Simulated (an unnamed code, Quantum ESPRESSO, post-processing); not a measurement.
# 2H-TiCl2, 1 layer in a field-effect set-up, part 6 of 7

Aim: where the induced charge goes and how the bands change when 2H-TiCl2, 1 layer is doped by a gate.

Quantum ESPRESSO 7.5; plane-wave DFT, PBEsol, GBRV ultrasoft pseudopotentials; geometry by the unnamed code with PAW datasets.

So far. Step 14 (Bands along a path: charge 0.0395 e against a gate): Along this path the valence top lies at K and the conduction bottom between K and Γ.

## (17) Valence density

The input, g3.rho.in:

```
&inputpp
  prefix = 'g3'
  outdir = './out'
  filplot = 'g3.rho.dat'
  plot_num = 0
/
```

Started as:

```bash
> OMP_NUM_THREADS=1 mpirun -n 4 pp.x -in g3.rho.in > g3.rho.out
```

Numbers from this step:

| Item | Value |
| --- | --- |
| electrons by integration | 26.10 e |

## (18) Potential by pp.x

The input, g3.pot.in:

```
&inputpp
  prefix = 'g3'
  outdir = './out'
  filplot = 'g3.pot.dat'
  plot_num = 11
/
```

Started as:

```bash
> OMP_NUM_THREADS=1 mpirun -n 4 pp.x -in g3.pot.in > g3.pot.out
```

Each curve counts from the Fermi level of its own run.

The potential energy (4.2×10¹³ electrons per cm²) oscillates, so the rows of the table below give means over windows of 1 Å about each position, cut where the curve ends. Its maxima inside the range that stand out by 2 % of the span (Å: eV): 5.4: 30.7, 7.5: 28.5, 9.5: 2.58, 11.8: -5.56, 13.5: -5.47. Its minima: 5.9: 27.2, 7.9: 1.57, 11.1: -16.7, 12.7: -16.7, 14.2: -16.6.

The runs together. The potential energy by z; means over each step:

```tsv
z (Å)	4.2×10¹³ electrons per cm² (eV)	4.2×10¹³ holes per cm² (eV)	1.06×10¹⁴ electrons per cm² (eV)
0	3.49	4.31	3.53
1	3.49	4.31	3.53
2	3.49	4.31	3.53
3	3.49	4.31	3.53
4	19.1	19.9	19.1
5	30.7	31.5	30.7
6	27.8	34.4	23.7
7	28.1	34.1	24.5
8	6.41	10.9	3.94
9	2.37	5.32	1.00
10	1.09	2.77	0.570
11	-12.3	-11.2	-12.5
12	-9.07	-8.09	-9.16
13	-12.0	-11.1	-11.9
14	-11.9	-11.1	-11.9
15	-1.93	-1.11	-1.90
16	3.30	4.12	3.33
17	3.48	4.30	3.52
18	3.49	4.31	3.53
19	3.49	4.31	3.53
20	3.49	4.31	3.53
21	3.49	4.31	3.53
22	3.49	4.31	3.53
23	3.49	4.31	3.53
24	3.49	4.31	3.53
25	3.49	4.31	3.53
```

## (19) Band structure: charge -0.0987 e against a gate

The input, g3.bands.in:

```
&control
  prefix = 'g3.bands'
  outdir = './out'
  pseudo_dir = './pseudo'
  calculation = 'bands'
  tefield = .true.
  dipfield = .true.
  gate = .true.
/
&system
  ibrav = 0
  nat = 3
  ntyp = 2
  ecutwfc = 40
  ecutrho = 200
  occupations = 'smearing'
  smearing = 'fd'
  degauss = 0.004
  edir = 3
  emaxpos = 0.217081
  eopreg = 0.01
  eamp = 0.0
  zgate = 0.229081
  block = .true.
  block_1 = 0.150088
  block_2 = 0.308074
  block_height = 2.0
  tot_charge = -0.0987
  nbnd = 19
/
&electrons
  conv_thr = 1e-07
  mixing_beta = 0.4
  electron_maxstep = 120
  mixing_mode = 'local-TF'
/
ATOMIC_SPECIES
  Cl  35.4500  cl_pbesol_v1.4.uspp.F.UPF
  Ti  47.8670  ti_pbesol_v1.4.uspp.F.UPF
CELL_PARAMETERS angstrom
  3.27674852667764 0.00000000000000 0.00000000000000
  -1.63837426333882 2.83774746591607 0.00000000000000
  0.00000000000000 0.00000000000000 25.31856245310000
ATOMIC_POSITIONS crystal
  Cl  0.333333333333 0.666666666667 0.437464339022
  Ti  0.000000000000 -0.000000000000 0.499999983291
  Cl  0.333333333333 0.666666666667 0.562535677687
K_POINTS crystal_b
4
  0.0000000000 0.0000000000 0.0000000000 14
  0.5000000000 0.0000000000 0.0000000000 14
  0.3333333333 0.3333333333 0.0000000000 14
  0.0000000000 0.0000000000 0.0000000000 1
```

Started as:

```bash
> cp -r out/g3.save out/g3.bands.save
> cp out/g3.xml out/g3.bands.xml
> OMP_NUM_THREADS=1 mpirun -n 4 pw.x -nk 4 -in g3.bands.in > g3.bands.out
```

Output:

```text
[banner, memory and clock lines left out]
Program PWSCF v.7.5 starts
[citation notice left out]

[...]
Message from routine setup:
[...]
bravais-lattice index     =            0
     lattice parameter (alat)  =       6.1922  a.u.
     unit-cell volume          =    1588.7388 (a.u.)^3
     number of atoms/cell      =            3
     number of atomic types    =            2
     number of electrons       =        26.10
     number of Kohn-Sham states=           19
     kinetic-energy cutoff     =      40.0000  Ry
     charge density cutoff     =     200.0000  Ry
     Exchange-correlation= SLA  PW   PSX  PSC
                           (   1   4  10   8   0   0   0)

[...]
PseudoPot. # 1 for Cl read from file:
     ./pseudo/cl_pbesol_v1.4.uspp.F.UPF
     Pseudo is Ultrasoft + core correction, Zval =  7.0
     Generated by new atomic code, or converted to UPF format
     Using radial grid of  909 points,  6 beta functions with:
                l(1) =   0
                l(2) =   0
                l(3) =   1
                l(4) =   1
                l(5) =   2
                l(6) =   2
     Q(r) pseudized with  8 coefficients,  rinner =    1.300   1.300   1.300
                                                       1.300   1.300

     PseudoPot. # 2 for Ti read from file:
     ./pseudo/ti_pbesol_v1.4.uspp.F.UPF
     Pseudo is Ultrasoft + core correction, Zval = 12.0
     Generated by new atomic code, or converted to UPF format
     Using radial grid of  851 points,  6 beta functions with:
                l(1) =   0
                l(2) =   0
                l(3) =   1
                l(4) =   1
                l(5) =   2
                l(6) =   2
     Q(r) pseudized with  6 coefficients,  rinner =    1.000   1.000   1.000
                                                       1.000   1.000

     atomic species   valence    mass     pseudopotential
     Cl                7.00    35.45000     Cl( 1.00)
     Ti               12.00    47.86700     Ti( 1.00)

      6 Sym. Ops. (no inversion) found

                                    s                        frac. trans.

      isym =  1     identity

 cryst.   s( 1) = (     1          0          0      )
                  (     0          1          0      )
                  (     0          0          1      )

 cart.    s( 1) = (  1.0000000 -0.0000000  0.0000000 )
                  (  0.0000000  1.0000000  0.0000000 )
                  (  0.0000000  0.0000000  1.0000000 )

      isym =  2     120 deg rotation - cryst. axis [0,0,1]

 cryst.   s( 2) = (     0          1          0      )
                  (    -1         -1          0      )
                  (     0          0          1      )

 cart.    s( 2) = ( -0.5000000 -0.8660254  0.0000000 )
                  (  0.8660254 -0.5000000  0.0000000 )
                  (  0.0000000  0.0000000  1.0000000 )

      isym =  3     120 deg rotation - cryst. axis [0,0,-1]

 cryst.   s( 3) = (    -1         -1          0      )
                  (     1          0          0      )
                  (     0          0          1      )

 cart.    s( 3) = ( -0.5000000  0.8660254  0.0000000 )
                  ( -0.8660254 -0.5000000  0.0000000 )
                  (  0.0000000  0.0000000  1.0000000 )

      isym =  4     inv. 180 deg rotation - cart. axis [1,0,0]

 cryst.   s( 4) = (    -1          0          0      )
                  (     1          1          0      )
                  (     0          0          1      )

 cart.    s( 4) = ( -1.0000000 -0.0000000  0.0000000 )
                  (  0.0000000  1.0000000  0.0000000 )
                  (  0.0000000  0.0000000  1.0000000 )

      isym =  5     inv. 180 deg rotation - cryst. axis [0,1,0]

 cryst.   s( 5) = (     1          1          0      )
                  (     0         -1          0      )
                  (     0          0          1      )

 cart.    s( 5) = (  0.5000000  0.8660254  0.0000000 )
                  (  0.8660254 -0.5000000  0.0000000 )
                  (  0.0000000  0.0000000  1.0000000 )

      isym =  6     inv. 180 deg rotation - cryst. axis [1,1,0]

 cryst.   s( 6) = (     0         -1          0      )
                  (    -1          0          0      )
                  (     0          0          1      )

 cart.    s( 6) = (  0.5000000 -0.8660254  0.0000000 )
                  ( -0.8660254 -0.5000000  0.0000000 )
                  (  0.0000000  0.0000000  1.0000000 )

[...]
number of k points=    43  Fermi-Dirac smearing, width (Ry)=  0.0040
[...]
Dense  grid:    75695 G-vectors     FFT dimensions: (  27,  27, 216)

     Smooth grid:    54385 G-vectors     FFT dimensions: (  25,  25, 200)

     Adding charged plate to compensate the charge of the system - add_gatefield
     see PRB 89, 245406 (2014), works only for 2D systems perpendicular to z
                                i.e. 3rd lattice vector is (0,0,c)

        prefactor of the potential in [Ha a.u.]:    -0.018676
               position of the gate within cell:     0.22908
         ion-gate + gate-gate contribution to the total energy:    -9.050565
                         gate-gate contribution:     0.014699

        Adding potential to prevent charge spilling into region of the gate
        Potential is linearly increased and decreased within the first/last eopreg of block_size
        block_size =  0.15799 in units of unit cell length
        block_height =  2.00000 in Ry

     The potential is recalculated from file :
     ./out/g3.bands.save/charge-density

     negative rho (up, down):  3.372E-02 0.000E+00

     Adding external electric field

     Computed dipole along edir(3) :
        Elec. dipole         -2.1970 Ry au,         -5.5842 Debye
        Ion. dipole          -2.2036 Ry au,         -5.6009 Debye
        Dipole               -0.8291 Ry au,         -2.1074 Debye
        Dipole field         -0.0066 Ry au,

        Potential amp.        0.6213 Ry
        Total length         47.3667 bohr

     Starting wfcs are   18 randomized atomic wfcs +    1 random wfcs

     Band Structure Calculation
     Davidson diagonalization with overlap

     Computing kpt #:     1  of    11 on this pool

     Computing kpt #:     2  of    11 on this pool

     Computing kpt #:     3  of    11 on this pool

     Computing kpt #:     4  of    11 on this pool

     Computing kpt #:     5  of    11 on this pool

     Computing kpt #:     6  of    11 on this pool

     Computing kpt #:     7  of    11 on this pool

     Computing kpt #:     8  of    11 on this pool

     Computing kpt #:     9  of    11 on this pool

     Computing kpt #:    10  of    11 on this pool

     Computing kpt #:    11  of    11 on this pool

     ethr =  3.83E-10,  avg # of iterations = 54.8

     End of band structure calculation

          k = 0.0000 0.0000 0.0000 (  6817 PWs)   bands (ev):

   -57.5281 -34.0367 -33.7823 -33.7823 -18.2704 -17.5506  -7.6552  -5.2483
    -4.5391  -4.5391  -4.0524  -4.0524  -0.5514   0.7162   0.7162   0.9447
     0.9447   2.0863   3.1487

          k = 0.0357 0.0206 0.0000 (  6815 PWs)   bands (ev):

   -57.5278 -34.0361 -33.7849 -33.7829 -18.2598 -17.5438  -7.6414  -5.2512
    -4.5953  -4.5429  -4.0953  -4.0680  -0.5530   0.7008   0.7205   0.9386
     0.9615   2.1359   3.1821

[...]
```

Numbers from this step:

| Property | Result |
| --- | --- |
| valence top, on the run's zero | -0.2893 eV |
| conduction bottom, on the run's zero | 0.5693 eV |
| gap by band count | 0.8585 eV |

Band numbers count within the set of bands kept for display. Electronic bands along the path, in eV, zero at the Fermi level; v1 is the highest filled band, c1 the lowest empty one:

```tsv
point	v4	v3	v2	v1	c1	c2	c3	c4
Γ	-5.07	-4.59	-4.59	-1.08	0.18	0.18	0.41	0.41
halfway	-5.52	-5.36	-5.00	-1.43	0.24	0.47	0.59	0.95
M	-5.79	-5.51	-5.18	-1.74	1.01	1.03	1.09	1.28
halfway	-6.29	-5.95	-5.51	-1.30	0.71	1.05	1.19	1.37
K	-6.94	-6.58	-5.53	-0.82	0.42	0.91	1.26	1.61
halfway	-5.87	-5.46	-5.21	-1.39	0.12	0.63	0.75	1.12
Γ	-5.07	-4.59	-4.59	-1.08	0.18	0.18	0.41	0.41
```

An edge by band count lies at the Fermi level or within reach of the smearing, so that band is partly filled.

Along this path the valence top lies at K and the conduction bottom between K and Γ.

## (20) Induced charge

Planar mean against z:

z (Å), planar mean (e/Å³) and a bar from the least value:
```
        6    0.00000 #######
        7    0.00000 #######
        8    0.00018 ########
        9    0.00164 #############
       10    0.00648 ##############################
       11    0.00255 ################
       12   -0.00208 
       13    0.00031 ########
       14   -0.00008 #######
       15   -0.00008 #######
       16    0.00005 #######
       17    0.00002 #######
       18    0.00000 #######
       19    0.00000 #######
```

Table of running integral, electrons below z by z:

```tsv
z (Å)	running integral, electrons below z (e/Å²)
6	-2.0e-7
7	-1.8e-6
8	4.6e-5
9	8.6e-4
10	0.00502
11	0.00963
12	0.00904
13	0.0106
14	0.0106
15	0.0106
16	0.0106
17	0.0106
18	0.0106
19	0.0106
20	0.0106
21	0.0106
22	0.0106
23	0.0106
24	0.0106
25	0.0106
```

## (21) Projected density of states

Projections on atomic orbitals tell which layers and orbitals hold the states near the zero of energy.

The input, pdos.in:

```
&projwfc
  prefix = 'g3'
  outdir = './out'
  filpdos = 'pdos'
  Emin = -2.467
  Emax = 3.533
  DeltaE = 0.04
  ngauss = 0
  degauss = 0.005
/
```

Started as:

```bash
> OMP_NUM_THREADS=1 mpirun -n 4 projwfc.x -in pdos.in > pdos.out
```

Output:

```text
[banner, memory and clock lines left out]
Program PROJWFC v.7.5 starts

          URL

     ./out/g3.save/

     IMPORTANT: XC functional enforced from input :
     Exchange-correlation= PBESOL
                           (   1   4  10   8   0   0   0)
     Any further DFT definition will be discarded
     Please, verify this is what you really want

     Adding charged plate to compensate the charge of the system - add_gatefield
     see PRB 89, 245406 (2014), works only for 2D systems perpendicular to z
                                i.e. 3rd lattice vector is (0,0,c)

        prefactor of the potential in [Ha a.u.]:    -0.018676
               position of the gate within cell:     0.22908
         ion-gate + gate-gate contribution to the total energy:    -9.050565
                         gate-gate contribution:     0.014699

        Adding potential to prevent charge spilling into region of the gate
        Potential is linearly increased and decreased within the first/last eopreg of block_size
        block_size =  0.15799 in units of unit cell length
        block_height =  2.00000 in Ry

     negative rho (up, down):  3.372E-02 0.000E+00

     Adding external electric field

     Computed dipole along edir(3) :
        Dipole               -0.8291 Ry au,         -2.1074 Debye
        Dipole field         -0.0066 Ry au,

        Potential amp.        0.6213 Ry
        Total length         47.3667 bohr

     Gaussian broadening (read from input): ngauss,degauss=   0    0.005000

     Calling projwave ....
     one sub-group per band group will be used

     linear algebra parallelized on   4 procs

  Problem Sizes
  natomwfc =           18
  nx       =            9
  nbnd     =           19
  nkstot   =           19
  npwx     =         1765
  nkb      =           54

     Atomic states used for projection
     (read from pseudopotential files):

     state #   1: atom   1 (Cl ), wfc  1 (l=0 m= 1)
     state #   2: atom   1 (Cl ), wfc  2 (l=1 m= 1)
     state #   3: atom   1 (Cl ), wfc  2 (l=1 m= 2)
     state #   4: atom   1 (Cl ), wfc  2 (l=1 m= 3)
     state #   5: atom   2 (Ti ), wfc  1 (l=0 m= 1)
     state #   6: atom   2 (Ti ), wfc  2 (l=1 m= 1)
     state #   7: atom   2 (Ti ), wfc  2 (l=1 m= 2)
     state #   8: atom   2 (Ti ), wfc  2 (l=1 m= 3)
     state #   9: atom   2 (Ti ), wfc  3 (l=0 m= 1)
     state #  10: atom   2 (Ti ), wfc  4 (l=2 m= 1)
     state #  11: atom   2 (Ti ), wfc  4 (l=2 m= 2)
     state #  12: atom   2 (Ti ), wfc  4 (l=2 m= 3)
     state #  13: atom   2 (Ti ), wfc  4 (l=2 m= 4)
     state #  14: atom   2 (Ti ), wfc  4 (l=2 m= 5)
     state #  15: atom   3 (Cl ), wfc  1 (l=0 m= 1)
     state #  16: atom   3 (Cl ), wfc  2 (l=1 m= 1)
     state #  17: atom   3 (Cl ), wfc  2 (l=1 m= 2)
     state #  18: atom   3 (Cl ), wfc  2 (l=1 m= 3)

[... projections of each state ...]
Lowdin Charges:

     Atom #   1: total charge =   7.3461, s =  1.9116,
     Atom #   1: total charge =   7.3461, p =  5.4345, pz=  1.8257, px=  1.8044, py=  1.8044,
     Atom #   1: total charge =   7.3461, d =  0.0000, dz2=  0.0000, dxz=  0.0000, dyz=  0.0000, dx2-y2=  0.0000, dxy=  0.0000,
     Atom #   2: total charge =  11.1200, s =  2.4894,
     Atom #   2: total charge =  11.1200, p =  5.9954, pz=  1.9988, px=  1.9983, py=  1.9983,
     Atom #   2: total charge =  11.1200, d =  2.6353, dz2=  0.8061, dxz=  0.2872, dyz=  0.2872, dx2-y2=  0.6274, dxy=  0.6274,
     Atom #   3: total charge =   7.2824, s =  1.9130,
     Atom #   3: total charge =   7.2824, p =  5.3694, pz=  1.8011, px=  1.7842, py=  1.7842,
     Atom #   3: total charge =   7.2824, d =  0.0000, dz2=  0.0000, dxz=  0.0000, dyz=  0.0000, dx2-y2=  0.0000, dxy=  0.0000,
     Spilling Parameter:   0.0134
```

Numbers from this step:

* spilling of the projection: 0.0134

Gaussian width 0.005 Ry; cut where the computed bands begin to run out. Density of states against energy, zero at the Fermi level; read off at these points:

energy (eV), density of states (states/eV a cell) and a bar:
```
    -3.00       0.00 
    -2.88       0.00 
    -2.80       0.00 
    -2.68       0.00 
    -2.56       0.00 
    -2.44       0.00 
    -2.36       0.00 
    -2.24       0.00 
    -2.12       0.00 
    -2.04       0.00 
    -1.92       0.00 
    -1.80       0.39 #
    -1.72       1.25 ####
    -1.60       3.39 ###########
    -1.48       2.34 ########
    -1.36       4.30 ##############
    -1.28       2.93 ##########
    -1.16       2.01 #######
    -1.04       1.55 #####
    -0.96       0.86 ###
    -0.84       0.22 #
    -0.72       0.02 
    -0.64       0.00 
    -0.52       0.00 
    -0.40       0.00 
    -0.28       0.00 
    -0.20       0.00 
    -0.08       0.03 
     0.00       1.13 ####
     0.04       2.66 #########
     0.12       3.18 ##########
     0.24       3.72 ############
     0.28       4.52 ###############
     0.36       3.76 ############
     0.44       6.13 ####################
     0.48       7.01 #######################
     0.56       6.20 ####################
     0.68       5.75 ###################
     0.72       5.95 ###################
     0.80       4.86 ################
     0.88       7.53 #########################
     0.96       9.19 ##############################
     1.00       7.79 #########################
```

Projected DOS an atom over height of the atomic layer and energy from the Fermi level. Columns are the atomic layers from the bottom up.

Ten even steps from '0' (0.00 states/eV) to '9' (6.82 states/eV), each cell a mean:
```
090
060
070
050
030
010
000
000
000
000
000
020
030
030
020
000
000
000
000
000
000
000
```
Columns: height of the atomic layer (Å) from 11.1 to 14.2; rows upwards: energy from the Fermi level (eV) from -3.00 to 1.00.

The atomic orbitals miss 1.3 % of the occupied states; for empty states the projections can miss much more.

On so few k points the sharp peaks and dips of the DOS are largely sampling.

(Continued in part 7 of 7.)

[Logs are printed without paths, hosts, clocks, repeated set-up lines and the standing remarks that a program may print on its own settings, such as how far it seeks lower states.]

[Hosts, paths, dates, database ids (printed as entryN), source tags and the programs' standing remarks are cut or masked in the printed files.]

[Maps of the electrostatic potential energy from the unnamed code leave out the sawtooth potential of an applied field or a dipole correction, so their vacuum need not be flat; planar profiles and work functions include it.]
